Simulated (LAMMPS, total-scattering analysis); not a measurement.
# Bridging oxygens and Qⁿ classes in a SiO₂–ZrO₂–TiO₂–NiO glass, counted from the composition

I have a melt-quench simulation of the glass 63 SiO₂ – 16 ZrO₂ – 19 TiO₂ – 2 NiO (mol %). Before I use its structure to reason about stiffness or durability, I want to know what the composition alone says about the silicate network: how many oxygens bridge two tetrahedra, how well the tetrahedra are joined, and how they spread over the classes Qⁿ, where n is the number of bridging corners.

## Bonds and oxygens

I take silicon as the only network former and give it four oxygens, which is safe for a silicate at ordinary pressure. Zirconium, titanium and nickel I treat as modifiers. That is less safe for Zr and Ti, which bind oxygen strongly and act partly as formers. An oxygen linking Zr to a tetrahedron therefore counts as non-bridging here.

With $T$ formers there are $4T$ former–oxygen bonds. I next assume that every oxygen touches one or two silicons, never none and never three:

$$N_{BO}+N_{NBO}=N_O,\qquad 2N_{BO}+N_{NBO}=4T .$$

Hence

$$N_{NBO}=2N_O-4T,\qquad \bar n=4-\frac{N_{NBO}}{T},$$

with $\bar n$ the mean number of bridges a tetrahedron.

| quantity | symbol | value | unit | origin |
| --- | --- | --- | --- | --- |
| atoms of Si in the cell | $N_{Si}$ | 64 | – | from the composition of the simulated cell |
| atoms of O in the cell | $N_{O}$ | 200 | – | from the composition of the simulated cell |
| share of free oxygens | $f_0$ | 14 | % | computed [1] |
| share of oxygens with three formers | $f_3$ | 0.50 | % | computed [1] |

[1] Computed: LAMMPS, classical molecular dynamics, Morse and Coulomb pair potential with partial charges (Pedone and co-workers, 2006).

The two atom numbers follow from the composition. The two oxygen shares come from the simulation, so I keep them out of the first count.

With $T=N_{Si}=64$,

$$N_{NBO}=2\times200-4\times64=144,\qquad f_{NBO}=100\times\frac{144}{200}=72.0\ \%.$$

This leaves $200-144=56$ bridging oxygens. For each tetrahedron,

$$\frac{N_{NBO}}{T}=\frac{144}{64}=2.25,\qquad \bar n=4-2.25=1.75 .$$

Each bridge can reduce the number of separate pieces by one at most. On this count, 56 bridges among 64 tetrahedra leave at least 8 pieces, so the silicate part cannot be one continuous network.

## Two ways to spread the bridges

If each corner bridges independently with probability $p=\bar n/4$, the classes are binomial:

$$Q^n=\binom{4}{n}p^n(1-p)^{4-n}.$$

Here $p=1.75/4=0.438$, and

$$Q^2_{rand}=100\times6\times0.438^2\times(1-0.438)^2=36.4\ \%.$$

If the non-bridging oxygens instead avoid each other, only the classes on either side of $\bar n$ occur, here Q¹ and Q². The mean then fixes the share:

$$Q^2_{bin}=100\times(1.75-1)=75.0\ \%.$$

## Constraints

An atom with $r\ge2$ bonds carries $r/2$ stretching and $2r-3$ angular constraints: 7 for silicon, 2 for a bridging oxygen. A singly bonded oxygen has no angle of its own, so I give it only the ½ from stretching. Over formers and oxygens,

$$n_c=\frac{7\times64+2\times56+144/2}{64+200}=2.39 .$$

This lies below the rigidity threshold of three constraints an atom. It takes all angular constraints as intact and omits those of the modifier ions, so it speaks for the silicate part and not for the whole glass.

## Letting in the other oxygens

The simulation, a classical run with a fitted pair potential, sorts the oxygens by silicon neighbours within a distance cutoff.

Oxygens by number of formers bound, simulated glass (computed: LAMMPS, classical molecular dynamics, Morse and Coulomb pair potential with partial charges (Pedone and co-workers, 2006)):

| formers bound | share (%) |
| --- | --- |
| 0 | 13.5 |
| 1 | 45.5 |
| 2 | 40.5 |
| 3 or more | 0.500 |

Some oxygens are bound to modifiers only; I call these free oxygens. With $N_k$ oxygens touching $k$ silicons, the bond count becomes

$$N_1+2N_0-N_3=2N_O-4T .$$

Dividing by $N_O$ gives the corrected share with one silicon:

$$f_1'=f_{NBO}-2f_0+f_3=72.0-2\times14+0.50=44.5\ \%.$$

The simulated classes are these:

Qⁿ classes over all tetrahedra, simulated glass (computed: LAMMPS, classical molecular dynamics, Morse and Coulomb pair potential with partial charges (Pedone and co-workers, 2006)):

| n | share (%) |
| --- | --- |
| 0 | 1.60 |
| 1 | 7.80 |
| 2 | 37.5 |
| 3 | 37.5 |
| 4 | 15.6 |

| quantity | estimate | reference | unit | estimate less reference |
| --- | --- | --- | --- | --- |
| share of non-bridging oxygens | 72.0 | 45.5 (a) | % | +26.5 |
| the same with free oxygens and triclusters counted | 44.5 | 45.5 (a) | % | −1.0 |
| mean number of bridges | 1.75 | 2.58 (a) | – | −0.830 |
| share of Q2, random model | 36.4 | 37.5 (a) | % | −1.1 |
| share of Q2, two-class model | 75.0 | 37.5 (a) | % | +37.5 |

(a) Full calculation, as in [1].

## What the comparison says

The composition-only count puts the non-bridging share 26.5 points too high and the mean number of bridges 0.830 too low. Free oxygens explain both. Each one gives up the single silicon bond it would have had as a non-bridging oxygen, and another oxygen takes it up. Two non-bridging oxygens thus become one free and one bridging.

The corrected share is no independent success, because its inputs come from the same run. The remaining 1.0 point is rounding: the table has 13.5 % free oxygens where I used 14 %, and the difference enters twice. Every silicon in the simulated glass has four oxygens, so five- or six-fold silicon is not behind the miss.

The close value of $Q^2_{rand}$ is an accident. The expression is symmetric about $p=1/2$ and changes slowly there, so it hardly notices that my $p$ is too low. The neighbouring classes do: the binomial ratio $Q^3/Q^1=[p/(1-p)]^2$ is about 0.6 at my $p$, while the simulation gives about 4.8.

With the simulated mean of 2.58, $p$ is about 0.65 and the random model gives roughly 31 % Q². The simulated 37.5 % is compatible with that, since counting scatter among 64 tetrahedra is some 6 points. The two-class model, moved to Q² and Q³, would give 42 % Q², so Q² alone does not decide between them. The other classes do: a quarter of the simulated tetrahedra are Q⁰, Q¹ or Q⁴, which the two-class model forbids. A nearly random spread is usual at simulation quench rates, which freeze in the disorder of a hot melt.

So the simulation bears out the four oxygens around each silicon, but not the assumption that every oxygen touches silicon. It has 81 oxygens bridging two tetrahedra, against my 56. That is enough in number to join all the tetrahedra, though the Q⁰ share shows that one of the 64 still stands alone.

## The input that limits the answer

The limiting input is $f_0$, which the composition does not fix. Each percentage point of free oxygen lowers the non-bridging share by two points and, since $\partial\bar n/\partial f_0=2N_O/T\approx6$ for $f_0$ as a fraction, raises $\bar n$ by about 0.06. With the simulated oxygen shares, $n_c$ rises to roughly 2.5, or to roughly 2.8 if the free oxygens are left out of the atoms counted. Both lie below three. Most titanium in the simulation has four oxygen neighbours, as a former would, and the constraints it adds are missing from these numbers. They therefore do not settle how stiff the whole glass is.

How far to trust that share depends on how the pair potential balances Si–O against Zr–O and Ti–O bonding, and on the fast quench. TiO₂ and ZrO₂ are familiar nucleating agents, so I suspect that a real melt this rich in them would separate or crystallise on ordinary cooling. My comparison tests the counting against a simulated glass, not against a measured one.

Measured cost of a run of the study that this comes from (LAMMPS, dynamics of 20861 steps in all, Zr16Ti19Si64Ni2O200, 301 atoms): 37 s on 1 thread of Arm Neoverse V1, shared host.
